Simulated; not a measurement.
Records of electronic-structure calculations.

```
CaSiB in the AlB2 type: electron–phonon coupling and resistivity
1.0
     3.55399    0.00000    0.00000
    -1.77700    3.07784    0.00000
     0.00000    0.00000    4.36751
Ca B Si
1 1 1
Direct
  0.00000 0.00000 0.00000
  0.33333 0.66667 0.50000
  0.66667 0.33333 0.50000
# method: DFT PBE, scalar-relativistic, plane waves, PAW; PAW set soft_1
# program: unnamed code
# settings of one run: cutoff 420 eV, 9×9×6 k-mesh, Methfessel-Paxton occupations, smearing width 0.2 eV, 18×18×12 scattering mesh, 3×3×2 q-mesh, PAW set soft 1
# cost: 9 runs, 15 min in all on 4 threads of Arm Neoverse V1, shared host (the runs of this entry)
# notes: The structure was built from a prototype and need not be the compound’s stable phase. The program’s warnings: eigensolver not converged. The structure is a hand-built model. By the run’s own test, which takes the component that moves most, the resistivity at 300 K moves by 6 % between its two finest scattering meshes, so it is not converged. In the run quoted no mode is imaginary at the wavevectors of the 3×3×2 mesh; wavevectors off that mesh are interpolated. Only scattering by harmonic phonons counts; impurities, grain boundaries and thermal expansion are left out. The structure was built by hand as an ordered model, and its stability against other phases was not tested.
# run: PBE, q 3×3×2, k 9×9×6, scattering 18×18×12
# coupling constant λ: 0.430
# log mean phonon energy ħω_log: 31.1 meV
# states at the Fermi level: 0.527 states/eV/spin/cell
# resistivity at 300 K: 18.3, 18.3, 30.8 μΩ cm (xx, yy, zz)
# Drude plasma energy: 4.92, 4.92, 4.20 eV (xx, yy, zz)
# resistivity times mean free path: 13.0, 13.0, 18.1 × 10⁻¹⁶ Ω m² (xx, yy, zz)
# Hall coefficient at 300 K: 12, 12, 0.087 (field along x, y, z) × 10⁻¹¹ m³/C
# change between its two finest scattering meshes: λ 3 %, resistivity at 300 K 6 %
# time of that run: 4.9 min
```

[Logs are printed without paths, hosts, clocks, repeated set-up lines and the standing remarks that a program may print on its own settings, such as how far it seeks lower states.]

[Hosts, paths, dates, database ids (printed as entryN), source tags and the programs' standing remarks are cut or masked in the printed files.]
